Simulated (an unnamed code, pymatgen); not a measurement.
## What does TiMnAg2S4 look like in a diffractometer?

Space group I-42m (no. 121), a = 5.4999 Å, c = 11.2324 Å.

| site | atom | x | y | z |
| --- | --- | --- | --- | --- |
| 4d | Ag | 0 | 1/2 | 1/4 |
| 2a | Mn | 0 | 0 | 0 |
| 2b | Ti | 1/2 | 1/2 | 0 |
| 8i | S | 0.7555 | 0.7555 | 0.3879 |

The structure is made up (other elements in a known structure type) and was relaxed with DFT (PBEsol) in that symmetry; it need not be stable.

Give the powder pattern for X-rays of λ = 0.2066 Å, 2θ from 2° to 7° (lines of intensity 0.1 or more; isotropic B of 0.31 Å² (Ag), 0.37 Å² (Mn), 0.42 Å² (Ti) and 0.49 Å² (S)).

```
2θ (°)   d (Å)      I  hkl
 2.108  5.6162    6.4  002
 3.044  3.8890    9.0  110
 3.703  3.1973  100.0  112
 4.216  2.8081    5.8  004
 4.306  2.7500   10.4  200
 4.794  2.4698    8.3  202
 4.928  2.4027    0.1  211
 5.201  2.2766    5.4  114
 6.028  1.9647   42.1  204
 6.090  1.9445   20.9  220
 6.326  1.8721    1.5  006
 6.445  1.8375    1.9  222
 6.810  1.7392    2.3  310
```

The strongest lines are 112 at 3.70°, 204 at 6.03° and 220 at 6.09°. These are simulated lines (pymatgen; kinematic powder X-ray diffraction, neutral independent atoms without anomalous dispersion, Lorentz-polarisation factor of an unpolarised beam without monochromator).

Intensity goes as |F|² × multiplicity × Lorentz-polarisation factor, with F = Σ f exp(−B s²) × Σ exp 2πi(hx + ky + lz) over the elements, s = sin θ/λ (f in electrons):

| hkl | s (Å⁻¹) | Ag: f·T × phase sum | Mn: f·T × phase sum | Ti: f·T × phase sum | S: f·T × phase sum | abs F | m | LP | I |
| --- | --- | --- | --- | --- | --- | --- | --- | --- | --- |
| 112 | 0.156 | 40.48 × (4.00) | 20.36 × (2.00) | 17.26 × (2.00) | 12.23 × (0.00+7.89i) | 256.1 | 8 | 1912.9 | 100.0 |
| 004 | 0.178 | 39.11 × (4.00) | 19.55 × (2.00) | 16.52 × (2.00) | 11.55 × (-7.59) | 141.0 | 2 | 1475.2 | 5.8 |
| 110 | 0.129 | 42.19 × (-4.00) | 21.42 × (2.00) | 18.25 × (2.00) | 13.16 × (0.01) | 89.3 | 4 | 2832.0 | 9.0 |

For 112, |F| is 76 % of what all atoms in phase would give; for 110 it is 25 %.

Q: Which lines appear with neutrons of λ = 1.909 Å between 5° and 75°, and how strong are they (lines of intensity 0.1 or more; no thermal factor)?

```
2θ (°)   d (Å)      I  hkl
19.570  5.6162   82.2  002
22.283  4.9396    0.3  101
28.415  3.8890   98.0  110
34.739  3.1973   55.2  112
39.743  2.8081    2.7  004
40.620  2.7500    6.3  200
45.470  2.4698  100.0  202
46.814  2.4027    0.1  211
49.575  2.2766   74.5  114
55.331  2.0557    0.2  213
58.131  1.9647   36.7  204
58.795  1.9445   19.4  220
61.309  1.8721   21.0  006
62.592  1.8375   40.6  222
66.571  1.7392   45.7  310
68.924  1.6868   14.8  116
70.132  1.6614   34.4  312
70.260  1.6588    0.1  215
73.320  1.5986    4.1  224
```

The strongest lines are 202 at 45.47°, 110 at 28.41° and 002 at 19.57°. These are simulated lines (pymatgen; kinematic powder neutron diffraction, constant wavelength, bound coherent scattering lengths of natural elements, Lorentz factor 1/(sin² θ cos θ), nuclear scattering alone).

Scattering powers: Ag Z = 47, b = 5.922 fm, Mn Z = 25, b = -3.73 fm, Ti Z = 22, b = -3.438 fm and S Z = 16, b = 2.847 fm. Mn and Ti scatter neutrons with a negative length.

Measured cost of the runs behind these results (TiMnAg2S4), all on 4 threads of AMD EPYC 9R14 (Zen 4), shared host:

| program | run | level | atoms | k-mesh | cutoff | wall time |
| --- | --- | --- | --- | --- | --- | --- |
| pymatgen | X-ray powder pattern | – | – | – | – | 2.5 s |
| pymatgen | neutron powder pattern | – | – | – | – | 1.8 s |
| unnamed code | cell relaxation | PBEsol, spin-polarised | 8 | 7×7×7 | 420 eV | 1.8 min |

[Logs are printed without paths, hosts, clocks, repeated set-up lines and the standing remarks that a program may print on its own settings, such as how far it seeks lower states.]

[A formula made up here can match a known compound.]
